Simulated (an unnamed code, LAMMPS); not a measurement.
# How settings change the result for liquid Zn38Se23S15 at 2420 K (76 atoms), part 3 of 3

Aim: see how far forces, energy and pressure of liquid Zn38Se23S15 at 2420 K (76 atoms) move when the settings change, and what each change costs. A setting counts as converged where the r.m.s. difference of forces stays under 1 % of the r.m.s. force.

unnamed code; Kohn-Sham DFT, PBE, PAW (set soft_2, large core), plane waves.

The cell: 38 Zn, 23 Se and 15 S. The network of bonds at the start is that of the classical potential that made the cell. Only the Γ point is sampled in the main run, in a cell whose shortest periodic width is 12 Å.

So far. Step 9 (Dispersion D3(BJ)): Forces differ from the reference by 8.2 meV/Å r.m.s., 1.0 % of their size; the pressure by -2.3 GPa. Step 10 (Support functions low): Forces differ from the reference by 0.80 meV/Å r.m.s., 0.098 % of their size, well within a tolerance of 1 %; the energy by -1.6 meV/atom. It took 85 s and 15 cycles; the reference's time can't be set against it, since the two runs asked for unlike analyses.

### Step 11. Cutoff 600 eV

The basis is enlarged, to see how much basis error the reference still holds. It goes from 420 to 600 eV.

This step: Kohn-Sham DFT, PBE, PAW (set soft_2, large core), plane waves (unnamed code).

Input file input.yaml:

```yaml
crystal:
  lattice:
    - [11.9218, 0.0, 0.0]
    - [0.0, 11.9218, 0.0]
    - [0.0, 0.0, 11.9218]
  atoms:
    [... the 76 atom lines of step 3 ...]
kpoints:
  mp_grid: { grid: [1, 1, 1] }
hamiltonian:
  xc: pbe
  pseudopotentials: { kind: paw, core: large }
scf:
  occupations: { method: gaussian, width: 0.025 }
output:
  forces: true
  stress: true
  populations: true
  dos:
    method: { smearing: { sigma: 0.15 } }
    de: 0.1
    projected: { site_lists: { S: [S], Se: [Se], Zn: [Zn] } }
  eigenvalues: true
basis:
  ecutwfc: "600 eV"
```

On the command line:

```bash
$ dft run input.yaml --threads 8 --pin off --max-ram 15872MiB --backend cpu --events-out ev --progress --plain --runs-dir out
```

Numbers of over 12 decimals in the logs are rounded to 6 here.

Log:

```text
[...]
Crystal: 76 atoms, lattice volume = 1694.437 Å³
Basis set: ecut = 600 eV, 56619 PW (Γ), exchange–correlation on 192×192×192 points (8 copies of the dense FFT grid, shifted against one another)
Bands: 418, of which v1, the nominal top of the filled ones, is band 342 counted from 1 (341 counted from 0)
Symmetry: 1 space group operations
[...]
k-points: 1
[...]
SCF iter   1: F=—  HF=-198963.672412 eV  |F-HF|=—  |Δ(HF+E_count)|=         —  Δρ=4.24e-2  dr2=1.29e2  ethr=3.10e-3  ⟨swp⟩=9.0  Hψ=2228  notcnv=0  defer=18
[...]
SCF iter  21: F=—  HF=-198949.535279 eV  |F-HF|=—  |Δ(HF+E_count)|=   1.02e-8  Δρ=1.83e-6  dr2=1.40e-7  ethr=6.34e-11  ⟨swp⟩=2.0  Hψ=652  notcnv=0  defer=65
SCF iter  22: F=-198949.535279 eV  HF=-198949.535279 eV  |F-HF|=4.53e-8  |Δ(HF+E_count)|=   1.98e-8  Δρ=1.22e-6  dr2=5.84e-8  ethr=1.46e-11  ⟨swp⟩=15.0  Hψ=2473  notcnv=0
SCF 1 converged in 22 iterations: F = -198949.535279 eV  dr2 = 5.84e-8
[...]
SCF converged after 22 iterations
Free energy (F): -198949.535279 eV
[...]
Internal energy: -198949.505231 eV  (E = F + TS)
E sigma→0 (E₀):  -198949.520255 eV
Entropy (-TS):   -0.030048 eV (-0.395 meV/atom)
Fermi energy:    6.024088 eV
[...]
Σ components = -198949.535279   (vs F -198949.535279, Δ=0.00e0)
--- Forces (eV/Å), atoms counted from 1 ---
  atom   1  Zn    -0.59778333    -1.01969629    -0.22948200
  atom   2  Zn     0.83034674     1.75923681    -0.32335238
  atom   3  Zn     0.07232459    -0.52701481     0.71518104
  atom   4  Zn    -0.14309616     1.35688581    -0.59052943
[...]
atom  76  S     -0.38400290     0.60298224     1.11567586
  max |Σ_I F_I| component: 4.29e-5 eV/Å
--- Stress (GPa, compression-positive) ---
       -0.730166      -0.417790      -0.649766
       -0.417790       0.226660      -0.964319
       -0.649766      -0.964319      -2.780770
  P = ⅓ Tr σ = -1.0948 GPa (-10.948 kbar)
--- Band table (eV) ---
[...]
--- Löwdin populations: 76 sites ---
  site symbol       q [e]
     0     Zn     10.9984
     1     Zn     10.8236
     2     Zn     11.0158
[...]
75      S      6.7962
  spilling = 0.013366 (of n_electrons = 684.000000)
```

Run time: 44 s. Hardware: 8 threads of Arm Neoverse V1, shared host; peak memory 3.5 GiB.

Forces differ from the reference by 0.50 meV/Å r.m.s., 0.061 % of their size, well within a tolerance of 1 %; the energy by -1.4 meV/atom. It took 44 s and 22 cycles; the reference's time can't be set against it, since the two runs asked for unlike analyses.

### Step 12. A run with a doubtful setting

The input is spoilt on purpose; the run shows how that looks.

This step: Kohn-Sham DFT, PBE, PAW (set soft_2, large core), localised support functions (low) (unnamed code).

input.yaml, the sections that differ from step 11:

```yaml
scf:
  occupations: { method: tetrahedron }
  eigensolver: { kind: { support_functions: { accuracy: low } } }
  max_iter: 60
output:
  forces: true
# crystal, kpoints, hamiltonian: as in step 11
# basis: removed
```

Log:

```text
Error: scf.eigensolver.kind.support_functions with scf.occupations.method: tetrahedron|tetrahedron_uncorrected — tetrahedra are not implemented on support functions; set another scf.occupations.method, or use scf.eigensolver.kind: auto
```

The job ended after 0.03 s (8 threads; peak memory 0.032 GiB).

The run ended with an error.

The program's message: “Error: scf.eigensolver.kind.support_functions with scf.occupations.method: tetrahedron|tetrahedron_uncorrected — tetrahedra are not implemented on support functions; set another scf.occupations.method …”

The fault in the input: tetrahedra on support functions (support_functions.accuracy = "low", scf.occupations.method = "tetrahedron" and scf.occupations.width removed). The fix is to go back to the occupations of the reference.

### Step 13. Another setting: scf.eigensolver.kind = "davidson"

Changed here: scf.eigensolver.kind = "davidson".

This step: Kohn-Sham DFT, PBE, PAW (set soft_2, large core), plane waves (unnamed code).

input.yaml, the sections that differ from step 12:

```yaml
kpoints:
  mp_grid: { grid: [1, 1, 1], shift: [0.0, 0.0, 0.0] }
scf:
  occupations: { method: gaussian, width: 0.025 }
  eigensolver: { kind: davidson }
output:
  forces: true
  stress: true
  populations: true
  dos:
    method: { smearing: { sigma: 0.15 } }
    de: 0.1
    projected: { site_lists: { S: [S], Se: [Se], Zn: [Zn] } }
  eigenvalues: true
# crystal, hamiltonian: as in step 12
```

Log:

```text
[...]
Crystal: 76 atoms, lattice volume = 1694.437 Å³
Basis set: ecut = 420 eV, 33059 PW (Γ), exchange–correlation on 160×160×160 points (8 copies of the dense FFT grid, shifted against one another)
Bands: 418, of which v1, the nominal top of the filled ones, is band 342 counted from 1 (341 counted from 0)
Symmetry: 1 space group operations
[...]
k-points: 1
[...]
SCF iter   1: F=—  HF=-198958.200805 eV  |F-HF|=—  |Δ(HF+E_count)|=         —  Δρ=4.28e-2  dr2=1.24e2  ethr=1.00e-1  ⟨swp⟩=9.0  Hψ=1358  notcnv=0
[...]
SCF iter  21: F=—  HF=-198949.430992 eV  |F-HF|=—  |Δ(HF+E_count)|=   5.05e-8  Δρ=1.89e-6  dr2=1.39e-7  ethr=7.63e-11  ⟨swp⟩=5.0  Hψ=838  notcnv=0  defer=3
SCF iter  22: F=-198949.430992 eV  HF=-198949.430992 eV  |F-HF|=4.46e-8  |Δ(HF+E_count)|=   1.20e-8  Δρ=1.14e-6  dr2=5.35e-8  ethr=2.03e-11  ⟨swp⟩=4.0  Hψ=777  notcnv=0  defer=2
SCF 1 converged in 22 iterations: F = -198949.430992 eV  dr2 = 5.35e-8
  Residual-converged pass: ⟨swp⟩=3.0  Hψ=1019  notcnv=0  max |occ|·‖R‖ = 5.2e-6 eV (tolerance 6.7e-6 eV)  dr2=5.11e-8  dr2_onsite=2.68e-9  max |Δocc| = 3.0e-11
[...]
SCF converged after 22 iterations
Free energy (F): -198949.430992 eV
[...]
Internal energy: -198949.400954 eV  (E = F + TS)
E sigma→0 (E₀):  -198949.415973 eV
Entropy (-TS):   -0.030039 eV (-0.395 meV/atom)
Fermi energy:    6.024867 eV
[...]
Σ components = -198949.430992   (vs F -198949.430992, Δ=0.00e0)
--- Forces (eV/Å), atoms counted from 1 ---
  atom   1  Zn    -0.59843972    -1.02042373    -0.23010575
  atom   2  Zn     0.83000704     1.75873459    -0.32303655
  atom   3  Zn     0.07216079    -0.52663150     0.71504693
  atom   4  Zn    -0.14346864     1.35660386    -0.59055456
[...]
atom  76  S     -0.38410946     0.60296108     1.11481333
  max |Σ_I F_I| component: 2.21e-5 eV/Å
--- Stress (GPa, compression-positive) ---
       -0.722093      -0.417326      -0.649697
       -0.417326       0.234590      -0.964201
       -0.649697      -0.964201      -2.773219
  P = ⅓ Tr σ = -1.0869 GPa (-10.869 kbar)
--- Band table (eV) ---
[...]
--- Löwdin populations: 76 sites ---
  site symbol       q [e]
     0     Zn     10.9985
     1     Zn     10.8237
     2     Zn     11.0160
[...]
75      S      6.7961
  spilling = 0.013366 (of n_electrons = 684.000000)
```

Wall time 48 s (8 threads); peak memory 2.3 GiB.

Forces differ from the reference by 0.009 meV/Å r.m.s., 0.0012 % of their size, well within a tolerance of 1 %. It took 48 s and 22 cycles; the reference's time can't be set against it, since the two runs asked for unlike analyses.

### Step 14. Cost against change

Each row is set against the plane-wave reference (Kohn-Sham DFT, PBE, PAW (set soft_2, large core), plane waves; r.m.s. force component 0.811 eV/Å). Energies are set beside the reference only for runs with its functional, potentials and electron count. The program adds a Pulay correction for the finite basis to its stress, so pressure follows the cutoff otherwise than in a code without one. Times are for 8 threads of Arm Neoverse V1, shared host. The reference's time includes ELF and grids, which some other runs skip.

| run | Δ force, r.m.s. (meV/Å) | share of r.m.s. force (%) | Δ energy (meV/atom) | Δ pressure (GPa) | cycles | time | host memory (GiB) |
| --- | --- | --- | --- | --- | --- | --- | --- |
| reference | - | - | - | - | 21 | 30 s | 2.3 |
| functional PBEsol | 60.5 | 7.45 | - | -3.12 | 21 | 28 s | 2.3 |
| k-mesh 2×2×2 | 99.2 | 12.2 | -6.03 | -0.0557 | 19 | 4.5 min | 12 |
| accuracy high | 0.013 | 0.0016 | 0 | 0 | 27 | 35 s | 2.4 |
| support functions medium | 0.738 | 0.0909 | -1.61 | 0.0062 | 17 | 98 s | 2.7 |
| own harder PAW set (660 eV) | 1.95 | 0.240 | - | 0.0086 | 24 | 1.9 min | 6.2 |
| dispersion D3(BJ) | 8.23 | 1.01 | - | -2.29 | 21 | 28 s | 2.3 |
| support functions low | 0.797 | 0.0983 | -1.61 | 0.0068 | 15 | 85 s | 2.7 |
| cutoff 600 eV | 0.497 | 0.0612 | -1.37 | -0.0078 | 22 | 44 s | 3.5 |
| scf.eigensolver.kind = "davidson" | 0.009 | 0.0012 | 0 | 0 | 22 | 48 s | 2.3 |

### Step 15. The reference in detail

The comparisons rest on this run, so its electronic structure is set out here.

Length of the force by element:

| element | coordination | atoms | mean length of the force (eV/Å) | spread | least | most |
| --- | --- | --- | --- | --- | --- | --- |
| S | all | 15 | 1.29 | 0.645 | 0.380 | 2.66 |
| Se | all | 23 | 1.36 | 0.607 | 0.536 | 3.06 |
| Zn | all | 38 | 1.14 | 0.700 | 0.15 | 3.28 |

Intrinsic-atomic-orbital charges by element:

| element | coordination | atoms | mean charge (e) | spread | least | most |
| --- | --- | --- | --- | --- | --- | --- |
| S | all | 15 | -1.04 | 0.138 | -1.27 | -0.826 |
| Se | all | 23 | -0.939 | 0.181 | -1.21 | -0.539 |
| Zn | all | 38 | 0.977 | 0.177 | 0.433 | 1.25 |

States in the cell by windows of 1 eV, zero at the Fermi level; the larger projections on atomic orbitals stand beside the total:

| from (eV) | to (eV) | total | Zn d | Se p | S p | Zn s | Se s |
| --- | --- | --- | --- | --- | --- | --- | --- |
| -14 | -13 | 22.5 | 0.5 | 0.3 | 0.2 | 2.4 | 14.5 |
| -13 | -12 | 34.6 | 0.8 | 0.6 | 0.3 | 1.9 | 18.7 |
| -12 | -11 | 16.2 | 0.5 | 0.3 | 0.2 | 0.5 | 5.4 |
| -11 | -9 | 0.0 | 0.0 | 0.0 | 0.0 | 0.0 | 0.0 |
| -9 | -8 | 0.8 | 0.8 | 0.0 | 0.0 | 0.0 | 0.0 |
| -8 | -7 | 186.0 | 175.8 | 4.9 | 2.7 | 2.0 | 0.3 |
| -7 | -6 | 194.9 | 188.3 | 2.2 | 1.7 | 1.4 | 0.6 |
| -6 | -5 | 28.5 | 4.6 | 8.8 | 5.4 | 8.2 | 0.7 |
| -5 | -4 | 34.4 | 2.6 | 13.8 | 9.0 | 7.2 | 0.7 |
| -4 | -3 | 39.2 | 1.9 | 18.3 | 12.9 | 3.8 | 0.7 |
| -3 | -2 | 41.6 | 1.6 | 20.8 | 14.1 | 2.5 | 0.5 |
| -2 | -1 | 44.9 | 1.2 | 22.3 | 15.3 | 3.2 | 0.5 |
| -1 | 0 | 36.2 | 0.6 | 17.3 | 10.8 | 4.4 | 0.3 |
| 0 | 1 | 27.9 | 0.3 | 10.7 | 6.6 | 6.6 | 0.3 |
| 1 | 2 | 22.4 | 0.1 | 4.9 | 2.8 | 9.0 | 0.3 |
| 2 | 3 | 25.6 | 0.1 | 3.9 | 2.4 | 8.6 | 0.3 |
| 3 | 4 | 30.0 | 0.1 | 2.6 | 1.6 | 5.3 | 0.1 |
| 4 | 5 | 34.8 | 0.1 | 1.4 | 0.9 | 2.2 | 0.1 |

Between -15 and -14 eV lie 3 more states.

The levels nearest the highest filled one (over half full), pooled over k-points and spins:

| level less the highest filled one (eV) | occupation |
| --- | --- |
| -0.287 | 2 |
| -0.214 | 2 |
| -0.106 | 2 |
| -0.0616 | 2 |
| -0.0107 | 1.83 |
| 0 | 1.55 |
| 0.0234 | 0.574 |
| 0.049 | 0.045 |
| 0.118 | 0 |
| 0.215 | 0 |
| 0.24 | 0 |
| 0.347 | 0 |

Valence density in the ab plane at fractional z = 0.070, with atoms of Zn and Se and S within 0.2 Å of it. It is the smooth field of the valence electrons, not physical close to the nuclei.

Values in e/Å³, 13 rows by 16 columns, each cell a mean:
```
 8  0  0  0  1  1  0  0  1  0  0  0  0  0  0  7
 3  0  0  0  0  0  0  0  0  0  0  2  7  0  0  3
 0  0  0  0  0  0  0  0  0  0  0  3  9  0  0  0
 0  0  0  0  0  1  0  0  0  0  0  0  0  1  1  1
 0  0  0  0  0  0  0  0  9  3  0  0  0  1  1  1
 0  0  1  1  0  0  0  0  5  2  0  0  0  0  0  0
 0  1  1  1  0  0  0  0  0  0  0  1  1  0  0  0
 0  0  0  0  0  0  0  0  0  0  0  0  0  0  0  0
 1  1  0  0  0  0  0  0  0  0  0  0  0  0  0  0
 0  0  0  0  0  0  0  0  7  8  0  1  1  0  0  0
 0  0  0  0  0  0  0  0  1  1  0  1  1  0  0  0
 0  0  0  0  0  1  0  0  0  0  0  0  0  0  0  0
 0  0  0  0  5 12  1  0  1  0  0  0  0  0  0  0
```
Columns run along a (11.9 Å), rows up along b (11.9 Å). Atoms in or near the plane, at fractional coordinates: Zn at (0.56, 0.25), Zn at (0.76, 0.84), Zn at (0.54, 0.61), Zn at (0.99, 0.93), Zn at (0.32, 0.03), Se at (0.75, 0.22), Se at (0.16, 0.52), S at (0.91, 0.69).

ELF in the ab plane at fractional z = 0.070, with atoms of Zn and Se and S within 0.2 Å of it. It is the smooth field of the valence electrons, not physical close to the nuclei.

Values, 13 rows by 16 columns, each cell a mean:
```
0.08 0.26 0.54 0.58 0.28 0.15 0.32 0.76 0.76 0.76 0.25 0.12 0.19 0.24 0.20 0.08
0.12 0.33 0.73 0.80 0.44 0.10 0.11 0.29 0.39 0.23 0.13 0.12 0.08 0.18 0.17 0.11
0.15 0.15 0.39 0.36 0.27 0.59 0.55 0.13 0.05 0.11 0.16 0.12 0.07 0.27 0.49 0.39
0.42 0.09 0.15 0.15 0.63 0.87 0.78 0.30 0.12 0.13 0.11 0.10 0.28 0.73 0.54 0.78
0.30 0.22 0.39 0.26 0.35 0.63 0.52 0.20 0.06 0.11 0.15 0.07 0.29 0.79 0.67 0.78
0.13 0.70 0.60 0.67 0.35 0.09 0.12 0.15 0.09 0.14 0.24 0.19 0.16 0.26 0.35 0.21
0.20 0.74 0.31 0.65 0.68 0.12 0.02 0.13 0.26 0.28 0.24 0.17 0.13 0.23 0.50 0.41
0.23 0.35 0.62 0.56 0.25 0.04 0.02 0.19 0.43 0.30 0.14 0.17 0.17 0.25 0.53 0.50
0.17 0.16 0.14 0.11 0.19 0.14 0.05 0.14 0.23 0.19 0.19 0.45 0.50 0.21 0.12 0.25
0.24 0.21 0.19 0.27 0.42 0.32 0.11 0.16 0.07 0.07 0.45 0.58 0.48 0.69 0.17 0.27
0.37 0.25 0.18 0.20 0.23 0.20 0.09 0.17 0.14 0.16 0.54 0.62 0.49 0.72 0.18 0.24
0.07 0.05 0.14 0.32 0.27 0.20 0.19 0.34 0.44 0.29 0.17 0.45 0.48 0.22 0.06 0.06
0.14 0.11 0.12 0.24 0.10 0.03 0.27 0.70 0.73 0.78 0.25 0.05 0.17 0.23 0.20 0.15
```
Columns run along a (11.9 Å), rows up along b (11.9 Å). Atoms in or near the plane, at fractional coordinates: Zn at (0.56, 0.25), Zn at (0.76, 0.84), Zn at (0.54, 0.61), Zn at (0.99, 0.93), Zn at (0.32, 0.03), Se at (0.75, 0.22), Se at (0.16, 0.52), S at (0.91, 0.69).

Mean intrinsic-atomic-orbital charges: S -1.04, Se -0.94, Zn +0.98 e. Within 0.4 eV of the Fermi level the largest share is Se p (47 % of the projected weight).

### Step 16. Distances and neighbours

These statistics describe the geometry on which the runs were made.

Density 4.69 g/cm³, 22.30 Å³ an atom.

g(r), total and by pair (bins of 0.2 Å):

| r (Å) | total | Zn-Zn | Zn-Se | Zn-S | Se-Se | Se-S | S-S |
| --- | --- | --- | --- | --- | --- | --- | --- |
| 2.10 | 0.15 | 0.00 | 0.16 | 0.50 | 0.00 | 0.00 | 0.00 |
| 2.30 | 0.62 | 0.35 | 1.18 | 0.87 | 0.00 | 0.00 | 0.00 |
| 2.50 | 1.83 | 0.59 | 2.95 | 3.82 | 0.00 | 0.29 | 0.00 |
| 2.70 | 1.56 | 0.64 | 2.55 | 2.84 | 0.00 | 0.51 | 0.00 |
| 2.90 | 1.21 | 0.76 | 1.66 | 1.54 | 0.57 | 1.16 | 0.68 |
| 3.10 | 1.17 | 1.34 | 1.29 | 1.25 | 0.80 | 0.41 | 1.89 |
| 3.30 | 1.05 | 0.77 | 0.84 | 0.44 | 2.33 | 2.17 | 1.14 |
| 3.50 | 0.93 | 1.14 | 0.56 | 0.78 | 1.26 | 1.60 | 0.51 |
| 3.70 | 0.97 | 1.23 | 0.51 | 0.51 | 2.05 | 1.28 | 1.74 |
| 3.90 | 1.09 | 1.67 | 0.87 | 0.54 | 1.51 | 0.91 | 1.61 |
| 4.10 | 1.04 | 0.73 | 0.92 | 0.98 | 1.05 | 1.76 | 2.10 |
| 4.30 | 0.81 | 1.17 | 0.46 | 0.77 | 0.96 | 0.96 | 0.67 |
| 4.50 | 0.98 | 1.34 | 0.68 | 0.93 | 1.26 | 1.07 | 0.29 |
| 4.70 | 0.95 | 1.21 | 0.98 | 0.91 | 0.46 | 0.72 | 1.10 |
| 4.90 | 1.00 | 0.94 | 1.15 | 0.99 | 1.07 | 0.81 | 0.76 |
| 5.10 | 1.05 | 0.90 | 1.18 | 0.95 | 0.57 | 1.58 | 0.93 |
| 5.30 | 0.94 | 0.83 | 0.93 | 1.27 | 0.45 | 1.04 | 0.83 |
| 5.50 | 0.99 | 0.80 | 1.12 | 0.86 | 0.93 | 1.10 | 1.59 |
| 5.70 | 1.05 | 0.94 | 1.19 | 1.42 | 0.86 | 0.72 | 0.18 |
| 5.90 | 1.06 | 0.86 | 1.26 | 1.12 | 1.02 | 0.96 | 0.85 |

The surroundings of Zn15, which bears the longest force, nearest first, numbered as they follow in the input and with coordinates relative to it.

| atom | x | y | z | distance (Å) | intrinsic-atomic-orbital charge (e) | Fx | Fy | Fz (eV/Å) |
| --- | --- | --- | --- | --- | --- | --- | --- | --- |
| Zn15 | 0.00 | 0.00 | 0.00 | 0.00 | 0.87 | 1.61 | -2.35 | 1.62 |
| Se55 | -1.38 | 1.51 | -0.68 | 2.16 | -0.92 | -1.19 | 2.82 | 0.11 |
| Se51 | 1.37 | 2.31 | 0.74 | 2.78 | -0.91 | 0.70 | 0.16 | -0.48 |
| Se46 | 0.44 | -1.18 | -2.53 | 2.82 | -1.07 | 0.30 | -1.02 | 0.84 |
| Zn33 | -1.04 | -1.23 | 2.42 | 2.91 | 0.67 | 0.00 | 0.08 | -0.13 |
| Zn4 | 2.38 | -1.69 | -0.45 | 2.96 | 0.76 | -0.14 | 1.36 | -0.59 |
| Zn10 | -3.00 | 0.16 | -1.50 | 3.36 | 1.06 | -1.07 | -0.99 | -0.32 |
| S70 | 2.76 | -0.80 | 1.95 | 3.48 | -0.99 | -0.10 | -1.82 | -0.64 |

### Step 17. Results

```json
{
 "free energy per atom": "-2617.7557 eV/atom",
 "pressure": "-1.087 GPa",
 "r.m.s. force component": "0.8115 eV/Å",
 "wall time of the 10 DFT runs": "13 min"
}
```

What this shows: Tightening the reference moves its forces by 0.061 % with a cutoff of 600 eV, 12 % with the k-mesh 2×2×2 and 0.0016 % with the preset high at the same cutoff, so it isn't converged in k-sampling. Of the other numerical variants, scf.eigensolver.kind = "davidson" (0.0012 %), support functions medium (0.091 %) and support functions low (0.098 %) stay within 1 % of the reference. Among the changes of functional, dispersion, potentials or spin set against this reference, functional PBEsol moves the forces most, by 60 meV/Å r.m.s. (7.5 %). At 76 atoms the fastest of the runs at a preset level, support functions low, takes roughly 2.8 times the time of plane waves (whose run also made extra analyses, so the like-for-like ratio is larger), in 15 SCF cycles against 21. Differences between support functions and plane waves include what basis error the plane-wave run still has.

4 levels are partly filled, by over 2 % (at Γ alone): at this level the cell shows no clear gap.

What to keep in mind: The force components of 0.81 eV/Å r.m.s. come partly from thermal motion and partly from the difference between the classical potential and DFT. The stress is far from hydrostatic: its diagonal is -0.7, 0.2, -2.8 GPa, compression counted positive. The pressure of a single frame lacks the kinetic term.

[Logs are printed without paths, hosts, clocks, repeated set-up lines and the standing remarks that a program may print on its own settings, such as how far it seeks lower states.]

[Hosts, paths, dates, database ids (printed as entryN), source tags and the programs' standing remarks are cut or masked in the printed files.]
